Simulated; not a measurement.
## λ, α²F and ρ(T) of TiCr2 in the C11b ordering

The plan: relax TiCr2 in the C11b ordering, check its phonons, and, if the lattice is stable, compute its Eliashberg function and ρ(T).

Main program and level: unnamed code; DFT PBEsol, scalar-relativistic, plane waves, PAW.

The structure was built from a prototype and need not be the compound's stable phase.

### Step 1. Set-up

Symmetry: I4/mmm, No. 139, tetragonal system. The conventional cell has a = 3.025 Å, b = 3.025 Å, c = 9.076 Å, α = 90.00°, β = 90.00°, γ = 90.00°. Nearest to Ti lie 8 Cr at 2.62 Å. Cr has 4 Ti at 2.62 Å and 4 Cr at 2.62 Å nearest. Farther neighbours are not listed.

### Step 2. Rough relaxation

Large forces or a large pressure at the start call for a first relaxation with loose thresholds.

The input, input.yaml:

```yaml
crystal:
  lattice:
    - [3.02548, 0.0, 0.0]
    - [0.0, 3.02548, 0.0]
    - [1.51274, 1.51274, 4.53822]
  atoms:
    - { symbol: Ti, position: [0.0, 0.0, 0.0] }
    - { symbol: Cr, position: [0.66666667, 0.66666667, 0.66666667] }
    - { symbol: Cr, position: [0.33333333, 0.33333333, 0.33333333] }
kpoints:
  mp_grid: { grid: [8, 8, 8] }
hamiltonian:
  xc: pbesol
scf:
  occupations: { method: gaussian, width: 0.1 }
output:
  forces: true
  stress: true
  eigenvalues: true
relax:
  adjacent_minimum: "off"
  f_tol: 0.05
  max_steps: 80
  cell: { stress_tol: 0.5 }
```

Started as:

```console
$ dft run input.yaml --threads 4 --pin off --max-ram 8192MiB --backend cpu --events-out ev --progress --plain --runs-dir out
```

Numbers of over 12 decimals in the logs are rounded to 6 here.

Output:

```text
The last accepted step is kept in <dir> (removed where the run ends without a failure and the disk answers)
Engine: dft, x86_64-unknown-linux-gnu
Pseudopotentials: kind: paw
Pseudopotential: Ti, paw, valence charge 12, recommended cutoff 420 eV (normal), Ti.paw
Pseudopotential: Cr, paw, valence charge 14, recommended cutoff 420 eV (normal), Cr.paw
Functional definition: PBEsol
  exchange = pbesol_x
  correlation = pbesol_c
Crystal: 3 atoms, lattice volume = 41.541 Å³
Basis set: ecut = 420 eV, 779 PW (Γ), exchange–correlation on 48×48×72 points (8 copies of the dense FFT grid, shifted against one another)
Bands: 24, of which v1, the nominal top of the filled ones, is band 20 counted from 1 (19 counted from 0)
Symmetry: 16 space group operations
Space group: I4/mmm (ITA 139), of the structure as read, at distance tolerance 3.5e-5 Å
k-points: 59 of 512
Non-local potential: Ti, projectors of the file, l = 0: 3, l = 1: 2, l = 2: 3, l = 3: 1
Non-local potential: Cr, projectors of the file, l = 0: 3, l = 1: 2, l = 2: 3, l = 3: 1
PAW form: soft (Blöchl's): semilocal exchange-correlation on the pseudo side does not see the compensation charge
PAW frozen core: Ti, regenerated for the run's functional, and the local potential with it (the file was generated under x = pbe(κ = 0.804, μ = 0.219515), c = pbe(β = 0.066725))
PAW frozen core: Cr, regenerated for the run's functional, and the local potential with it (the file was generated under x = pbe(κ = 0.804, μ = 0.219515), c = pbe(β = 0.066725))
PAW one-centre angular grid: Ti, 590 points (default); XC on 64 Gauss nodes
PAW one-centre angular grid: Cr, 590 points (default); XC on 64 Gauss nodes
Initial density: superposition of atomic densities (neutral atoms: chi_scale 0, normalization atom), corrected by the library's trained network
Initial wavefunctions: pseudopotential atomic-orbital guess
Functional: x = pbesol(κ = 0.804, μ = 0.123457), c = pbesol(β = 0.046)
SCF iter   1: F=—  HF=-9171.851572 eV  |F-HF|=—  |Δ(HF+E_count)|=         —  Δρ=7.71e-3  dr2=1.43e-2  ethr=1.77e-3  ⟨swp⟩=3.1  Hψ=4379  notcnv=0
preconditioner: auto → Kerker (q_TF=auto, 2.711 Å⁻¹)  [metal: Δε(μ)=0.004 eV  Ē_g=2.856 eV  σ=0.100 eV  W_gap=0.03  n_scr=10 (ndim 8)  ℏωp=23.0 eV  f_vac=0.000  D(μ)=4.49/eV (n_scr^D=62)]
SCF iter   2: F=—  HF=-9171.848768 eV  |F-HF|=—  |Δ(HF+E_count)|=   2.80e-3  Δρ=2.75e-3  dr2=2.38e-3  ethr=3.59e-5  ⟨swp⟩=2.4  Hψ=2782  notcnv=0  defer=2
SCF iter   3: F=—  HF=-9171.848678 eV  |F-HF|=—  |Δ(HF+E_count)|=   8.98e-5  Δρ=1.41e-3  dr2=6.00e-4  ethr=5.96e-6  ⟨swp⟩=1.3  Hψ=1440  notcnv=0  defer=2
SCF iter   4: F=—  HF=-9171.848629 eV  |F-HF|=—  |Δ(HF+E_count)|=   4.92e-5  Δρ=3.81e-4  dr2=5.43e-5  ethr=1.50e-6  ⟨swp⟩=2.0  Hψ=1521  notcnv=0  defer=2
SCF iter   5: F=—  HF=-9171.848623 eV  |F-HF|=—  |Δ(HF+E_count)|=   5.68e-6  Δρ=5.59e-5  dr2=1.51e-6  ethr=1.36e-7  ⟨swp⟩=2.2  Hψ=1954  notcnv=0  defer=2
SCF iter   6: F=—  HF=-9171.848623 eV  |F-HF|=—  |Δ(HF+E_count)|=   2.86e-7  Δρ=3.24e-5  dr2=4.76e-7  ethr=3.77e-9  ⟨swp⟩=2.0  Hψ=1895  notcnv=0  defer=2
SCF iter   7: F=-9171.848623 eV  HF=-9171.848623 eV  |F-HF|=3.14e-9  |Δ(HF+E_count)|=   4.76e-8  Δρ=3.97e-6  dr2=3.94e-9  ethr=2.50e-10  ⟨swp⟩=2.4  Hψ=4681  notcnv=0
SCF 1 converged in 7 iterations: F = -9171.848623 eV  dr2 = 3.94e-9
  greatest PAW one-centre occupation: 1.000 electrons in one spin orbital (limit 2), on the Cr atom at site 2 (counted from 0), in its partial waves of l = 0
relax step   1: F+E_penalty+E_count = -9171.84862311 eV  Δ(F+E_penalty+E_count) = +0.000e0 eV  max|allowed force component| = 1.772e0 eV/Å  Δτ_max = 0.0000 Å  P = -17.121 GPa  Ω = 41.541 Å³  (7 SCF iters, dr2 threshold 1.00e-7 eV, accepted)
Crystal: 3 atoms, lattice volume = 36.786 Å³
Basis set: ecut = 420 eV, 699 PW (Γ), exchange–correlation on 48×48×72 points (8 copies of the dense FFT grid, shifted against one another)
Initial density: handed on by an earlier stage of this run
Initial wavefunctions: those handed on with the density
iter 1 solved again at ethr=5.43e-4 eV; its pass at ethr=3.10e-3 eV (dr2=2.17e-1 eV) is discarded
SCF iter   1: F=—  HF=-9172.370416 eV  |F-HF|=—  |Δ(HF+E_count)|=         —  Δρ=3.09e-2  dr2=2.21e-1  ethr=5.43e-4  ⟨swp⟩=1.0  Hψ=8006  notcnv=0
preconditioner: auto → Kerker (q_TF=auto, 2.767 Å⁻¹)  [metal: Δε(μ)=0.005 eV  Ē_g=3.409 eV  σ=0.100 eV  W_gap=0.03  n_scr=10 (ndim 8)  ℏωp=24.5 eV  f_vac=0.000  D(μ)=2.56/eV (n_scr^D=32)]
SCF iter   2: F=—  HF=-9172.318013 eV  |F-HF|=—  |Δ(HF+E_count)|=   5.24e-2  Δρ=1.34e-2  dr2=4.59e-2  ethr=5.43e-4  ⟨swp⟩=2.1  Hψ=2075  notcnv=0
SCF iter   3: F=—  HF=-9172.311209 eV  |F-HF|=—  |Δ(HF+E_count)|=   6.80e-3  Δρ=5.60e-3  dr2=1.04e-2  ethr=1.15e-4  ⟨swp⟩=2.9  Hψ=2646  notcnv=0
SCF iter   4: F=—  HF=-9172.310059 eV  |F-HF|=—  |Δ(HF+E_count)|=   1.15e-3  Δρ=1.24e-3  dr2=9.58e-4  ethr=2.60e-5  ⟨swp⟩=2.1  Hψ=1926  notcnv=0
SCF iter   5: F=—  HF=-9172.309914 eV  |F-HF|=—  |Δ(HF+E_count)|=   1.45e-4  Δρ=2.70e-4  dr2=2.63e-5  ethr=2.40e-6  ⟨swp⟩=2.0  Hψ=1702  notcnv=0
SCF iter   6: F=—  HF=-9172.309912 eV  |F-HF|=—  |Δ(HF+E_count)|=   2.07e-6  Δρ=1.30e-4  dr2=5.13e-6  ethr=6.59e-8  ⟨swp⟩=2.3  Hψ=2157  notcnv=0
SCF iter   7: F=-9172.309911 eV  HF=-9172.309911 eV  |F-HF|=1.69e-7  |Δ(HF+E_count)|=   1.03e-6  Δρ=2.51e-5  dr2=2.03e-7  ethr=7.50e-10  ⟨swp⟩=2.6  Hψ=5286  notcnv=0
the search or the solves at the SCF's close seem to have found levels that the self-consistency loop had missed (the run counts 1). By its estimate they hold under 1e-12 electrons; where the run keeps them, the occupations were computed again with them
SCF 2 converged in 7 iterations: F = -9172.309911 eV  dr2 = 2.03e-7
relax step   2: F+E_penalty+E_count = -9172.30991076 eV  Δ(F+E_penalty+E_count) = -4.613e-1 eV  max|allowed force component| = 1.279e-1 eV/Å  Δτ_max = 0.1049 Å  P = +5.591 GPa  Ω = 36.786 Å³  energy of the carried Pulay correction = +1.435e-3 eV  (7 SCF iters, dr2 threshold 3.00e-7 eV, accepted)
Crystal: 3 atoms, lattice volume = 37.484 Å³
Basis set: ecut = 420 eV, 731 PW (Γ), exchange–correlation on 48×48×72 points (8 copies of the dense FFT grid, shifted against one another)
iter 1 solved again at ethr=3.46e-4 eV; its pass at ethr=3.10e-3 eV (dr2=1.38e-1 eV) is discarded
SCF iter   1: F=—  HF=-9172.358430 eV  |F-HF|=—  |Δ(HF+E_count)|=         —  Δρ=1.43e-2  dr2=1.39e-1  ethr=3.46e-4  ⟨swp⟩=1.0  Hψ=7933  notcnv=0
preconditioner: auto → Kerker (q_TF=auto, 2.758 Å⁻¹)  [metal: Δε(μ)=0.008 eV  Ē_g=3.282 eV  σ=0.100 eV  W_gap=0.04  n_scr=10 (ndim 8)  ℏωp=24.3 eV  f_vac=0.000  D(μ)=2.81/eV (n_scr^D=32)]
SCF iter   2: F=—  HF=-9172.349224 eV  |F-HF|=—  |Δ(HF+E_count)|=   9.21e-3  Δρ=3.38e-3  dr2=7.74e-3  ethr=3.46e-4  ⟨swp⟩=2.1  Hψ=1795  notcnv=0
SCF iter   3: F=—  HF=-9172.348529 eV  |F-HF|=—  |Δ(HF+E_count)|=   6.94e-4  Δρ=1.30e-3  dr2=7.96e-4  ethr=1.94e-5  ⟨swp⟩=1.7  Hψ=1497  notcnv=0
SCF iter   4: F=—  HF=-9172.348484 eV  |F-HF|=—  |Δ(HF+E_count)|=   4.52e-5  Δρ=4.56e-4  dr2=5.31e-5  ethr=1.99e-6  ⟨swp⟩=2.1  Hψ=1810  notcnv=0
SCF iter   5: F=—  HF=-9172.348478 eV  |F-HF|=—  |Δ(HF+E_count)|=   6.30e-6  Δρ=6.95e-5  dr2=2.36e-6  ethr=1.33e-7  ⟨swp⟩=2.0  Hψ=1825  notcnv=0
SCF iter   6: F=—  HF=-9172.348478 eV  |F-HF|=—  |Δ(HF+E_count)|=   1.45e-7  Δρ=3.39e-5  dr2=7.06e-7  ethr=7.50e-10  ⟨swp⟩=5.7  Hψ=5796  notcnv=0
SCF iter   7: F=-9172.348478 eV  HF=-9172.348478 eV  |F-HF|=1.57e-8  |Δ(HF+E_count)|=   5.41e-8  Δρ=5.90e-6  dr2=2.01e-8  ethr=7.50e-10  ⟨swp⟩=3.4  Hψ=4065  notcnv=0
SCF 3 converged in 7 iterations: F = -9172.348478 eV  dr2 = 2.01e-8
relax step   3: F+E_penalty+E_count = -9172.34847773 eV  Δ(F+E_penalty+E_count) = -3.857e-2 eV  max|allowed force component| = 2.457e-1 eV/Å  Δτ_max = 0.0077 Å  P = +1.543 GPa  Ω = 37.484 Å³  energy of the carried Pulay correction = +1.214e-3 eV  (7 SCF iters, dr2 threshold 3.00e-7 eV, accepted)
[...]
relax step   4: F+E_penalty+E_count = -9172.35295395 eV  Δ(F+E_penalty+E_count) = -4.476e-3 eV  max|allowed force component| = 4.759e-2 eV/Å  Δτ_max = 0.0141 Å  P = +0.082 GPa  Ω = 37.827 Å³  energy of the carried Pulay correction = +1.106e-3 eV  (7 SCF iters, dr2 threshold 3.00e-7 eV, accepted)
Basis set: ecut = 420 eV, 731 PW (Γ), exchange–correlation on 40×40×72 points (8 copies of the dense FFT grid, shifted against one another)
Initial wavefunctions: pseudopotential atomic-orbital guess (no wavefunctions were taken with the density)
iter 1 solved again at ethr=1.35e-8 eV; its pass at ethr=3.10e-3 eV (dr2=5.41e-6 eV) is discarded
SCF iter   1: F=—  HF=-9172.352023 eV  |F-HF|=—  |Δ(HF+E_count)|=         —  Δρ=9.95e-5  dr2=4.25e-7  ethr=1.35e-8  ⟨swp⟩=3.0  Hψ=8269  notcnv=0
preconditioner: auto → Kerker (q_TF=auto, 2.754 Å⁻¹)  [metal: Δε(μ)=0.029 eV  Ē_g=3.265 eV  σ=0.100 eV  W_gap=0.16  n_scr=10 (ndim 8)  ℏωp=24.1 eV  f_vac=0.000  D(μ)=3.14/eV (n_scr^D=32)]
SCF iter   2: F=—  HF=-9172.351998 eV  |F-HF|=—  |Δ(HF+E_count)|=   2.42e-5  Δρ=6.00e-5  dr2=4.14e-7  ethr=1.06e-9  ⟨swp⟩=2.0  Hψ=2576  notcnv=0
SCF iter   3: F=—  HF=-9172.351999 eV  |F-HF|=—  |Δ(HF+E_count)|=   1.86e-7  Δρ=1.29e-5  dr2=1.52e-8  ethr=1.04e-9  ⟨swp⟩=2.1  Hψ=1678  notcnv=0
iter 4 did not close the SCF: its close was put off for the readings that it lacked (scf_convergence_deferred on its scf_iter line)
SCF iter   4: F=-9172.351999 eV  HF=-9172.351999 eV  |F-HF|=8.95e-10  |Δ(HF+E_count)|=   5.66e-9  Δρ=2.93e-6  dr2=2.74e-9  ethr=3.80e-11  ⟨swp⟩=2.2  Hψ=2356  notcnv=0
iter 5 did not close the SCF: its close was put off for the readings that it lacked (scf_convergence_deferred on its scf_iter line)
SCF iter   5: F=-9172.351999 eV  HF=-9172.351999 eV  |F-HF|=3.07e-10  |Δ(HF+E_count)|=   1.00e-9  Δρ=9.57e-7  dr2=4.03e-10  ethr=6.84e-12  ⟨swp⟩=2.0  Hψ=1770  notcnv=0
SCF iter   6: F=-9172.351999 eV  HF=-9172.351999 eV  |F-HF|=7.28e-12  |Δ(HF+E_count)|=  7.28e-12  Δρ=1.46e-7  dr2=8.53e-12  ethr=1.01e-12  ⟨swp⟩=1.7  Hψ=3420  notcnv=0
SCF 5 converged in 6 iterations: F = -9172.351999 eV  dr2 = 8.53e-12
relax step   5: F+E_penalty+E_count = -9172.35199867 eV  Δ(F+E_penalty+E_count) = +9.553e-4 eV  max|allowed force component| = 4.788e-2 eV/Å  Δτ_max = 0.0000 Å  P = +0.088 GPa  Ω = 37.827 Å³  stress off target by 2.28e-1 GPa  SCF on the basis re-selected at this cell (its energy is not comparable with the rows above)  (6 SCF iters)
basis re-selected at this cell: Δ(F+E_penalty+E_count) = +9.553e-4 eV, ΔP = +0.007 GPa vs the last step (what re-selecting the basis moved, of the pressure what is left beyond the Pulay correction that the steps carried, after the strain that the cell walked since its last selection, with what the two solves' SCF thresholds leave and, on support functions, any second-order correction that the steps lacked; it is no measure of the basis error at this ecutwfc). The dense FFT grid was sized anew with the basis: this SCF ran on 20×20×36 points, the steps before it on 24×24×36, so part of this shift can come from that change (see relax.cell in the input reference). [rest of the remark cut]
SCF converged after 6 iterations
Free energy (F): -9172.351999 eV
Harris-Foulkes:  -9172.351999 eV  (|F-HF|=7.28e-12)
Internal energy: -9172.336321 eV  (E = F + TS)
E sigma→0 (E₀):  -9172.344160 eV
Entropy (-TS):   -0.015678 eV (-5.226 meV/atom)
Fermi energy:    17.611301 eV
--- Per-component energies (eV) ---
  E_band       = -421.809609
  E_kinetic    = 965.366749
  E_local      = -3246.919765  (includes V_loc(G=0)·N_el)
  E_nonlocal   = 170.913248
  E_hartree    = 1410.425867
  E_xc         = -376.555292
  E_vxc        = -480.186349  (∫ρ·V_xc dr)
  E_paw        = -3358.689404  (= ΣΔE_a)
  E_vpaw       = -651.835947  (= ΣTr[D̂ρ^β])
  E_aug_tail   = 0.000733  (compensation charges beyond the density's cutoff)
  E_ewald      = -4737.337840
  E_core_change = 0.459383  (= ΣΔE_core)
  E_smearing   = -0.015678  (= −TS)
  E_closure    = 0.000000  (closes the sum)
  Σ components = -9172.351999   (vs F -9172.351999, Δ=0.00e0)
--- Forces (eV/Å), atoms counted from 1 ---
  atom   1  Ti     0.00000000     0.00000000    -0.00000000
  atom   2  Cr    -0.00000000     0.00000000     0.04787922
  atom   3  Cr     0.00000000     0.00000000    -0.04787922
  max |Σ_I F_I| component: 6.94e-18 eV/Å
--- Stress (GPa, compression-positive) ---
        0.018749      -0.000000      -0.000000
       -0.000000       0.018749      -0.000000
       -0.000000      -0.000000       0.227671
  P = ⅓ Tr σ = 0.0884 GPa (0.884 kbar)
--- Band table (eV; the first three rows and the last of 59) ---
  k-point 0: bands = [... 16 lower, 16.0642, 17.4383, 17.5052, 17.5052, 18.7582, 18.7582, 19.6264, 19.8026]
  k-point 1: bands = [... 16 lower, 16.2979, 17.4611, 17.5045, 17.5045, 18.5711, 18.5711, 19.5176, 19.7621]
  k-point 2: bands = [... 16 lower, 16.8259, 17.5070, 17.5070, 17.5198, 18.2567, 18.2567, 19.2040, 19.6272]
  k-point 58: bands = [... 16 lower, 16.0612, 16.1968, 16.1968, 18.3819, 18.3819, 19.2257, 19.5889, 19.5987]
--- Relaxed structure (4 steps of the walk, 4 accepted, 1 SCFs on fresh bases) ---
  F+E_penalty+E_count = -9172.35199867 eV   max|allowed force component| = 4.788e-2 eV/Å   (the final SCF, on the basis selected at the relaxed cell)
  cell:  # Å, volume = 37.8273 Å³
    - [2.893097, 0, 0.0]
    - [0, 2.893097, 0.0]
    - [1.446549, 1.446549, 4.519381]
  atoms:
    - { symbol: Ti, position: [0, 0, 0.0] }
    - { symbol: Cr, position: [0.680623, 0.680623, 0.638755] }
    - { symbol: Cr, position: [0.319377, 0.319377, 0.361245] }
```

Run time: 3.9 s. Hardware: 4 threads of Intel Xeon Platinum 8488C (Sapphire Rapids), shared host; peak memory 0.46 GiB.

The steps of the relaxation:

```csv
step,energy less that of the first step (eV),largest force component (eV/Å),pressure (GPa),volume (Å³)
1,0.0000,1.7722,-17.12,41.54
2,-0.4613,0.1280,5.59,36.79
3,-0.4999,0.2457,1.54,37.48
4,-0.5043,0.0476,0.08,37.83
5*,-0.5034,0.0479,0.09,37.83
```

Relaxation steps marked * repeat the geometry before them on a plane-wave basis chosen anew for their cell, so energy and pressure can jump there.

Forces are held to the 16 operations that the run works with; a distortion that breaks them can't arise in this run.

```csv
"conventional cell, symmetrised",before,after,change
a (Å),3.025,2.893,-4.4 %
b (Å),3.025,2.893,-4.4 %
c (Å),9.076,9.039,-0.4 %
volume (Å³/atom),13.85,12.61,-8.9 %
```

The atoms that moved most (Å, as changes of fractional coordinates times the final cell):

```csv
atom,dx,dy,dz,length
Cr2,0.000,0.000,-0.126,0.126
Cr3,0.000,0.000,0.126,0.126
```

The relaxed structure:

```xyz
3
Lattice="2.8931 0.0000 0.0000 0.0000 2.8931 0.0000 1.4465 1.4465 4.5194" Properties=species:S:1:pos:R:3 pbc="T T T"
Ti    0.0000    0.0000    0.0000
Cr    2.8931    2.8931    2.8868
Cr    1.4465    1.4465    1.6326
```

Numbers from this step:

```yaml
pressure: 0.08839 GPa
volume_per_atom: 12.61 Å³
metallic_on_mesh: yes
gap_on_the_k_mesh: 0 eV
```

The largest force is now 0.048 eV/Å and the largest stress component 0.23 GPa.

[end of part 1 of 4]

[Logs are printed without paths, hosts, clocks, repeated set-up lines and the standing remarks that a program may print on its own settings, such as how far it seeks lower states.]

[Hosts, paths, dates, database ids (printed as entryN), source tags and the programs' standing remarks are cut or masked in the printed files.]
